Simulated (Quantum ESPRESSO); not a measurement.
# SrTiO3(001), SrO on both faces: a series in the number of cells, part 9 of 16

Aim: how the results for SrTiO3(001), SrO on both faces change with the number of cells.

Quantum ESPRESSO 7.5; plane-wave DFT, PBE, GBRV ultrasoft pseudopotentials.

So far. Step 11 (Potential by pp.x, 1 cells): The slope in the vacuum is 0.100 eV/Å for an applied 0.10 V/Å, as it should be. Step 13 (Relaxing the ions, 2 cells): The relaxation lowers the energy by 29 meV an atom.

### Step 17. Relaxing the ions, 3 cells

System of this step: SrTiO3(001), SrO on both faces, 3 cells. The cell holds 17 atoms: 4 Sr, 10 O and 3 Ti. Cell: a = 3.937 Å, b = 3.937 Å, c = 27.798 Å, α = 90.0°, β = 90.0°, γ = 90.0°. It derives from SrTiO3. Vacuum lies along c.

Contents of m2.relax.in:

```
&control
  prefix = 'm2.relax'
  outdir = './out'
  pseudo_dir = './pseudo'
  nstep = 90
  forc_conv_thr = 6e-05
  calculation = 'relax'
  etot_conv_thr = 1e-07
/
&system
  ibrav = 0
  nat = 17
  ntyp = 3
  ecutwfc = 40
  ecutrho = 200
  occupations = 'fixed'
/
&electrons
  conv_thr = 1e-10
  mixing_beta = 0.4
  electron_maxstep = 120
/
&ions
/
ATOMIC_SPECIES
  Sr  87.6200  sr_pbe_v1.uspp.F.UPF
  O   15.9990  o_pbe_v1.2.uspp.F.UPF
  Ti  47.8670  ti_pbe_v1.4.uspp.F.UPF
CELL_PARAMETERS angstrom
  3.93683456500000 0.00000000000000 0.00000000000000
  0.00000000000000 3.93683456500000 0.00000000000000
  0.00000000000000 0.00000000000000 27.79764913662436
ATOMIC_POSITIONS crystal
  Sr  0.000000000000 0.000000000000 0.287562904385
  O   0.500000000000 0.500000000000 0.287562904385
  Ti  0.500000000000 0.500000000000 0.358375269590
  O   0.500000000000 0.000000000000 0.358375269590
  O   0.000000000000 0.500000000000 0.358375269590
  Sr  0.000000000000 0.000000000000 0.429187634795
  O   0.500000000000 0.500000000000 0.429187634795
  Ti  0.500000000000 0.500000000000 0.500000000000
  O   0.500000000000 0.000000000000 0.500000000000
  O   0.000000000000 0.500000000000 0.500000000000
  Sr  0.000000000000 0.000000000000 0.570812365205
  O   0.500000000000 0.500000000000 0.570812365205
  Ti  0.500000000000 0.500000000000 0.641624730410
  O   0.500000000000 0.000000000000 0.641624730410
  O   0.000000000000 0.500000000000 0.641624730410
  Sr  0.000000000000 0.000000000000 0.712437095615
  O   0.500000000000 0.500000000000 0.712437095615
K_POINTS automatic
  4 4 1 0 0 0
```

Started as:

```console
OMP_NUM_THREADS=1 mpirun -n 8 pw.x -nk 1 -in m2.relax.in > m2.relax.out
```

Log:

```text
[banner, memory and clock lines left out]
Program PWSCF v.7.5 starts
[...]
Message from routine setup:
[...]
number of electrons       =       136.00
     number of Kohn-Sham states=           68
     kinetic-energy cutoff     =      40.0000  Ry
     charge density cutoff     =     200.0000  Ry
[...]
number of k points=     6
[...]
Dense  grid:   138929 G-vectors     FFT dimensions: (  36,  36, 240)
[...]
negative rho (up, down):  2.580E-01 0.000E+00
     Starting wfcs are  122 randomized atomic wfcs
[...]
negative rho (up, down):  2.532E-01 0.000E+00
[...]
estimated scf accuracy    <      36.05685115 Ry
[...]
negative rho (up, down):  2.482E-01 0.000E+00
[...]
estimated scf accuracy    <    5152.02057108 Ry
[...]
negative rho (up, down):  2.483E-01 0.000E+00
[...]
estimated scf accuracy    <     195.27132674 Ry
[...]
negative rho (up, down):  2.502E-01 0.000E+00
[...]
estimated scf accuracy    <       8.02661497 Ry
[...]
negative rho (up, down):  2.530E-01 0.000E+00
[...]
estimated scf accuracy    <       2.80784925 Ry
[...]
negative rho (up, down):  2.547E-01 0.000E+00
[...]
estimated scf accuracy    <       0.88822603 Ry
[...]
negative rho (up, down):  2.558E-01 0.000E+00
[...]
estimated scf accuracy    <       0.73854345 Ry
[...]
negative rho (up, down):  2.576E-01 0.000E+00
[...]
estimated scf accuracy    <       0.68655201 Ry
[...]
negative rho (up, down):  2.581E-01 0.000E+00
[...]
estimated scf accuracy    <       0.54650219 Ry
[...]
negative rho (up, down):  2.582E-01 0.000E+00
[...]
estimated scf accuracy    <       0.42977089 Ry
[...]
negative rho (up, down):  2.609E-01 0.000E+00
[...]
estimated scf accuracy    <       0.41478792 Ry
[...]
negative rho (up, down):  2.593E-01 0.000E+00
[...]
estimated scf accuracy    <       0.07498614 Ry
[...]
negative rho (up, down):  2.591E-01 0.000E+00
[...]
estimated scf accuracy    <       0.01394936 Ry
[...]
negative rho (up, down):  2.605E-01 0.000E+00
[...]
estimated scf accuracy    <       0.00496054 Ry
[...]
negative rho (up, down):  2.616E-01 0.000E+00
[...]
estimated scf accuracy    <       0.00396009 Ry
[...]
negative rho (up, down):  2.622E-01 0.000E+00
[...]
estimated scf accuracy    <       0.00148630 Ry
[...]
negative rho (up, down):  2.616E-01 0.000E+00
[...]
estimated scf accuracy    <       0.00115272 Ry
[...]
negative rho (up, down):  2.618E-01 0.000E+00
[...]
estimated scf accuracy    <       0.00080707 Ry
[...]
negative rho (up, down):  2.619E-01 0.000E+00
[...]
estimated scf accuracy    <       0.00098057 Ry
[...]
negative rho (up, down):  2.620E-01 0.000E+00
[...]
estimated scf accuracy    <       0.00005787 Ry
[...]
negative rho (up, down):  2.620E-01 0.000E+00
[...]
estimated scf accuracy    <       0.00007882 Ry
[...]
negative rho (up, down):  2.620E-01 0.000E+00
[...]
estimated scf accuracy    <       0.00002664 Ry
[...]
negative rho (up, down):  2.620E-01 0.000E+00
[...]
estimated scf accuracy    <       0.00000267 Ry
[...]
negative rho (up, down):  2.620E-01 0.000E+00
[...]
estimated scf accuracy    <       0.00000035 Ry
[...]
negative rho (up, down):  2.620E-01 0.000E+00
[...]
estimated scf accuracy    <       0.00000001 Ry
[...]
negative rho (up, down):  2.620E-01 0.000E+00
[...]
estimated scf accuracy    <       0.00000002 Ry
[...]
negative rho (up, down):  2.620E-01 0.000E+00
[...]
estimated scf accuracy    <       0.00000001 Ry
[...]
negative rho (up, down):  2.620E-01 0.000E+00
[...]
estimated scf accuracy    <          2.1E-10 Ry
[...]
negative rho (up, down):  2.620E-01 0.000E+00
[...]
estimated scf accuracy    <          1.8E-09 Ry
[...]
negative rho (up, down):  2.620E-01 0.000E+00
[...]
highest occupied level (ev):     3.4773
!    total energy              =    -963.64481645 Ry
     estimated scf accuracy    <          2.8E-11 Ry
[...]
one-electron contribution =  -10275.44523938 Ry
     hartree contribution      =    5180.81586819 Ry
     xc contribution           =    -200.70672122 Ry
     ewald contribution        =    4331.69127596 Ry
     convergence has been achieved in  30 iterations
     negative rho (up, down):  2.620E-01 0.000E+00
[...]
Total force =     0.098503     Total SCF correction =     0.000016
[...]
negative rho (up, down):  2.647E-01 0.000E+00
[...]
negative rho (up, down):  2.646E-01 0.000E+00
[...]
estimated scf accuracy    <       0.00225795 Ry
[...]
negative rho (up, down):  2.646E-01 0.000E+00
[...]
estimated scf accuracy    <       0.00325449 Ry
[...]
negative rho (up, down):  2.646E-01 0.000E+00
[...]
estimated scf accuracy    <       0.00008308 Ry
[...]
negative rho (up, down):  2.646E-01 0.000E+00
[...]
estimated scf accuracy    <       0.00001762 Ry
[...]
negative rho (up, down):  2.645E-01 0.000E+00
[...]
estimated scf accuracy    <       0.00000587 Ry
[...]
negative rho (up, down):  2.645E-01 0.000E+00
[...]
estimated scf accuracy    <       0.00000090 Ry
[...]
negative rho (up, down):  2.645E-01 0.000E+00
[...]
estimated scf accuracy    <       0.00000077 Ry
[...]
negative rho (up, down):  2.645E-01 0.000E+00
[...]
estimated scf accuracy    <       0.00000010 Ry
[...]
negative rho (up, down):  2.645E-01 0.000E+00
[...]
estimated scf accuracy    <       0.00000017 Ry
[...]
negative rho (up, down):  2.645E-01 0.000E+00
[...]
estimated scf accuracy    <       0.00000002 Ry
[...]
negative rho (up, down):  2.645E-01 0.000E+00
[...]
estimated scf accuracy    <       0.00000002 Ry
[...]
negative rho (up, down):  2.645E-01 0.000E+00
[...]
estimated scf accuracy    <          9.4E-10 Ry
[...]
negative rho (up, down):  2.645E-01 0.000E+00
[...]
highest occupied level (ev):     3.4450
!    total energy              =    -963.65343398 Ry
     estimated scf accuracy    <          5.1E-11 Ry
[...]
one-electron contribution =  -10281.39963460 Ry
     hartree contribution      =    5183.42596874 Ry
     xc contribution           =    -200.71442757 Ry
     ewald contribution        =    4335.03465944 Ry
     convergence has been achieved in  13 iterations
     negative rho (up, down):  2.645E-01 0.000E+00
[...]
Total force =     0.077779     Total SCF correction =     0.000018
[...]
negative rho (up, down):  2.661E-01 0.000E+00
[...]
estimated scf accuracy    <       0.00000315 Ry
[...]
negative rho (up, down):  2.679E-01 0.000E+00
[...]
estimated scf accuracy    <       0.00000048 Ry
[...]
negative rho (up, down):  2.679E-01 0.000E+00
[...]
estimated scf accuracy    <       0.00000011 Ry
[...]
negative rho (up, down):  2.679E-01 0.000E+00
[...]
estimated scf accuracy    <       0.00000007 Ry
[...]
negative rho (up, down):  2.679E-01 0.000E+00
[...]
estimated scf accuracy    <          8.6E-09 Ry
[...]
negative rho (up, down):  2.679E-01 0.000E+00
[...]
estimated scf accuracy    <       0.00000001 Ry
[...]
negative rho (up, down):  2.679E-01 0.000E+00
[...]
estimated scf accuracy    <          1.0E-09 Ry
[...]
negative rho (up, down):  2.679E-01 0.000E+00
[...]
estimated scf accuracy    <          3.0E-10 Ry
[...]
negative rho (up, down):  2.679E-01 0.000E+00
[...]
estimated scf accuracy    <          1.2E-10 Ry
[...]
negative rho (up, down):  2.679E-01 0.000E+00
[...]
highest occupied level (ev):     3.0170
!    total energy              =    -963.67133126 Ry
     estimated scf accuracy    <          1.3E-11 Ry
[...]
one-electron contribution =  -10329.18154512 Ry
     hartree contribution      =    5205.52322781 Ry
     xc contribution           =    -200.80379032 Ry
     ewald contribution        =    4360.79077636 Ry
     convergence has been achieved in  15 iterations
     negative rho (up, down):  2.679E-01 0.000E+00
[...]
Total force =     0.023773     Total SCF correction =     0.000020
[...]
negative rho (up, down):  2.681E-01 0.000E+00
[...]
negative rho (up, down):  2.681E-01 0.000E+00
[...]
estimated scf accuracy    <       0.00014184 Ry
[...]
negative rho (up, down):  2.681E-01 0.000E+00
[...]
estimated scf accuracy    <       0.00004818 Ry
[...]
negative rho (up, down):  2.681E-01 0.000E+00
[...]
estimated scf accuracy    <       0.00001203 Ry
[...]
negative rho (up, down):  2.681E-01 0.000E+00
[...]
estimated scf accuracy    <       0.00000352 Ry
[...]
negative rho (up, down):  2.681E-01 0.000E+00
[...]
estimated scf accuracy    <       0.00000028 Ry
[...]
negative rho (up, down):  2.681E-01 0.000E+00
[...]
estimated scf accuracy    <       0.00000008 Ry
[...]
negative rho (up, down):  2.681E-01 0.000E+00
[...]
estimated scf accuracy    <       0.00000001 Ry
[...]
negative rho (up, down):  2.681E-01 0.000E+00
[...]
estimated scf accuracy    <          6.5E-09 Ry
[...]
negative rho (up, down):  2.681E-01 0.000E+00
[...]
estimated scf accuracy    <          8.1E-10 Ry
[...]
negative rho (up, down):  2.681E-01 0.000E+00
[...]
estimated scf accuracy    <          3.1E-10 Ry
[...]
negative rho (up, down):  2.681E-01 0.000E+00
[...]
estimated scf accuracy    <          1.2E-10 Ry
[...]
negative rho (up, down):  2.681E-01 0.000E+00
[...]
highest occupied level (ev):     3.0104
!    total energy              =    -963.67178474 Ry
     estimated scf accuracy    <          5.1E-12 Ry
[...]
one-electron contribution =  -10334.00069364 Ry
     hartree contribution      =    5207.97738517 Ry
     xc contribution           =    -200.81667263 Ry
     ewald contribution        =    4363.16819637 Ry
     convergence has been achieved in  12 iterations
     negative rho (up, down):  2.681E-01 0.000E+00
[...]
Total force =     0.018346     Total SCF correction =     0.000006
[...]
negative rho (up, down):  2.682E-01 0.000E+00
[...]
negative rho (up, down):  2.681E-01 0.000E+00
[...]
estimated scf accuracy    <       0.00011564 Ry
[...]
negative rho (up, down):  2.681E-01 0.000E+00
[...]
estimated scf accuracy    <       0.00002894 Ry
[...]
negative rho (up, down):  2.681E-01 0.000E+00
[...]
estimated scf accuracy    <       0.00000548 Ry
[...]
negative rho (up, down):  2.681E-01 0.000E+00
[...]
estimated scf accuracy    <       0.00000216 Ry
[...]
negative rho (up, down):  2.681E-01 0.000E+00
[...]
estimated scf accuracy    <       0.00000025 Ry
[...]
negative rho (up, down):  2.681E-01 0.000E+00
[...]
estimated scf accuracy    <       0.00000003 Ry
[...]
negative rho (up, down):  2.681E-01 0.000E+00
[...]
estimated scf accuracy    <          6.8E-09 Ry
[...]
negative rho (up, down):  2.681E-01 0.000E+00
[...]
estimated scf accuracy    <          8.4E-10 Ry
[...]
negative rho (up, down):  2.681E-01 0.000E+00
[...]
estimated scf accuracy    <          3.1E-10 Ry
[...]
negative rho (up, down):  2.681E-01 0.000E+00
[...]
highest occupied level (ev):     2.9622
!    total energy              =    -963.67249872 Ry
     estimated scf accuracy    <          3.7E-12 Ry
[...]
one-electron contribution =  -10376.98762938 Ry
     hartree contribution      =    5229.59247729 Ry
     xc contribution           =    -200.86199386 Ry
     ewald contribution        =    4384.58464723 Ry
     convergence has been achieved in  13 iterations
     negative rho (up, down):  2.681E-01 0.000E+00
[...]
Total force =     0.002908     Total SCF correction =     0.000008
[...]
negative rho (up, down):  2.684E-01 0.000E+00
[...]
negative rho (up, down):  2.684E-01 0.000E+00
[...]
estimated scf accuracy    <       0.00015210 Ry
[...]
negative rho (up, down):  2.684E-01 0.000E+00
[...]
estimated scf accuracy    <       0.00024340 Ry
[...]
negative rho (up, down):  2.684E-01 0.000E+00
[...]
estimated scf accuracy    <       0.00000587 Ry
[...]
negative rho (up, down):  2.684E-01 0.000E+00
[...]
estimated scf accuracy    <       0.00000221 Ry
[...]
negative rho (up, down):  2.684E-01 0.000E+00
[...]
estimated scf accuracy    <       0.00000022 Ry
[...]
negative rho (up, down):  2.684E-01 0.000E+00
[...]
estimated scf accuracy    <       0.00000006 Ry
[...]
negative rho (up, down):  2.684E-01 0.000E+00
[...]
estimated scf accuracy    <       0.00000001 Ry
[...]
negative rho (up, down):  2.684E-01 0.000E+00
[...]
estimated scf accuracy    <          2.1E-09 Ry
[...]
negative rho (up, down):  2.684E-01 0.000E+00
[...]
estimated scf accuracy    <          5.1E-10 Ry
[...]
negative rho (up, down):  2.684E-01 0.000E+00
[...]
estimated scf accuracy    <          9.4E-11 Ry
[...]
negative rho (up, down):  2.684E-01 0.000E+00
[...]
estimated scf accuracy    <          8.9E-11 Ry
[...]
negative rho (up, down):  2.684E-01 0.000E+00
[...]
highest occupied level (ev):     2.9548
!    total energy              =    -963.67251401 Ry
     estimated scf accuracy    <          1.5E-11 Ry
[...]
one-electron contribution =  -10390.41764658 Ry
     hartree contribution      =    5236.30488075 Ry
     xc contribution           =    -200.86689771 Ry
     ewald contribution        =    4391.30714953 Ry
     convergence has been achieved in  12 iterations
     negative rho (up, down):  2.684E-01 0.000E+00
[...]
Total force =     0.002941     Total SCF correction =     0.000009
[...]
negative rho (up, down):  2.684E-01 0.000E+00
[...]
negative rho (up, down):  2.684E-01 0.000E+00
[...]
estimated scf accuracy    <       0.00005403 Ry
[...]
negative rho (up, down):  2.684E-01 0.000E+00
[...]
estimated scf accuracy    <       0.00009935 Ry
[...]
negative rho (up, down):  2.684E-01 0.000E+00
[...]
estimated scf accuracy    <       0.00000148 Ry
[...]
negative rho (up, down):  2.684E-01 0.000E+00
[...]
estimated scf accuracy    <       0.00000062 Ry
[...]
negative rho (up, down):  2.684E-01 0.000E+00
[...]
estimated scf accuracy    <       0.00000008 Ry
[...]
negative rho (up, down):  2.684E-01 0.000E+00
[...]
estimated scf accuracy    <       0.00000002 Ry
[...]
negative rho (up, down):  2.684E-01 0.000E+00
[...]
estimated scf accuracy    <          3.4E-09 Ry
[...]
negative rho (up, down):  2.684E-01 0.000E+00
[...]
```

The job ended after 18 min (8 MPI ranks of Arm Neoverse N1, shared host; peak memory 1.2 GiB).

Relaxation path:

```tsv
step	energy less that of the first step (eV)	largest force (eV/Å)
1	0.0000	1.4245
2	-0.1172	1.1858
3	-0.2129	0.9251
4	-0.3087	0.5393
5	-0.3608	0.3578
6	-0.3669	0.2698
7	-0.3716	0.1768
8	-0.3754	0.0455
9	-0.3758	0.0272
10	-0.3759	0.0215
11	-0.3760	0.0242
12	-0.3762	0.0259
13	-0.3764	0.0258
14	-0.3766	0.0354
15	-0.3768	0.0399
16	-0.3770	0.0291
17	-0.3771	0.0212
18	-0.3771	0.0153
19	-0.3771	0.0103
20	-0.3771	0.0064
21	-0.3771	0.0016
22	-0.3771	0.0002
```

The atoms that moved most (Å):

```tsv
atom	dx	dy	dz	length
Sr1	0.000	0.000	0.204	0.204
Sr16	0.000	0.000	-0.204	0.204
Ti13	0.000	0.000	0.069	0.069
Ti3	0.000	0.000	-0.069	0.069
Sr6	0.000	0.000	0.044	0.044
Sr11	0.000	0.000	-0.044	0.044
O14	0.000	0.000	0.024	0.024
O15	0.000	0.000	0.024	0.024
```

The relaxed structure:

```cif
data_structure
_symmetry_space_group_name_H-M 'P 1'
_symmetry_Int_Tables_number 1
_cell_length_a 3.9368
_cell_length_b 3.9368
_cell_length_c 27.7976
_cell_angle_alpha 90.000
_cell_angle_beta 90.000
_cell_angle_gamma 90.000
_cell_volume 430.83
loop_
_atom_site_label
_atom_site_type_symbol
_atom_site_fract_x
_atom_site_fract_y
_atom_site_fract_z
_atom_site_occupancy
Sr1 Sr 0.00000 0.00000 0.29489 1
O2 O 0.50000 0.50000 0.28690 1
Ti3 Ti 0.50000 0.50000 0.35588 1
O4 O 0.50000 0.00000 0.35750 1
O5 O 0.00000 0.50000 0.35750 1
Sr6 Sr 0.00000 0.00000 0.43078 1
O7 O 0.50000 0.50000 0.42913 1
Ti8 Ti 0.50000 0.50000 0.50000 1
O9 O 0.50000 0.00000 0.50000 1
O10 O 0.00000 0.50000 0.50000 1
Sr11 Sr 0.00000 0.00000 0.56922 1
O12 O 0.50000 0.50000 0.57087 1
Ti13 Ti 0.50000 0.50000 0.64412 1
O14 O 0.50000 0.00000 0.64250 1
O15 O 0.00000 0.50000 0.64250 1
Sr16 Sr 0.00000 0.00000 0.70511 1
O17 O 0.50000 0.50000 0.71310 1
```

The relaxation lowers the energy by 22 meV an atom.

Read from the output:

| Quantity | Value |
| --- | --- |
| free energy | -13111.4328 eV |
| valence top, on the run's zero | 2.961 eV |

(Part 9 of 16 ends here.)

[Logs are printed without paths, hosts, clocks, repeated set-up lines and the standing remarks that a program may print on its own settings, such as how far it seeks lower states.]

[Hosts, paths, dates, database ids (printed as entryN), source tags and the programs' standing remarks are cut or masked in the printed files.]

[Maps of the electrostatic potential energy from the unnamed code leave out the sawtooth potential of an applied field or a dipole correction, so their vacuum need not be flat; planar profiles and work functions include it.]
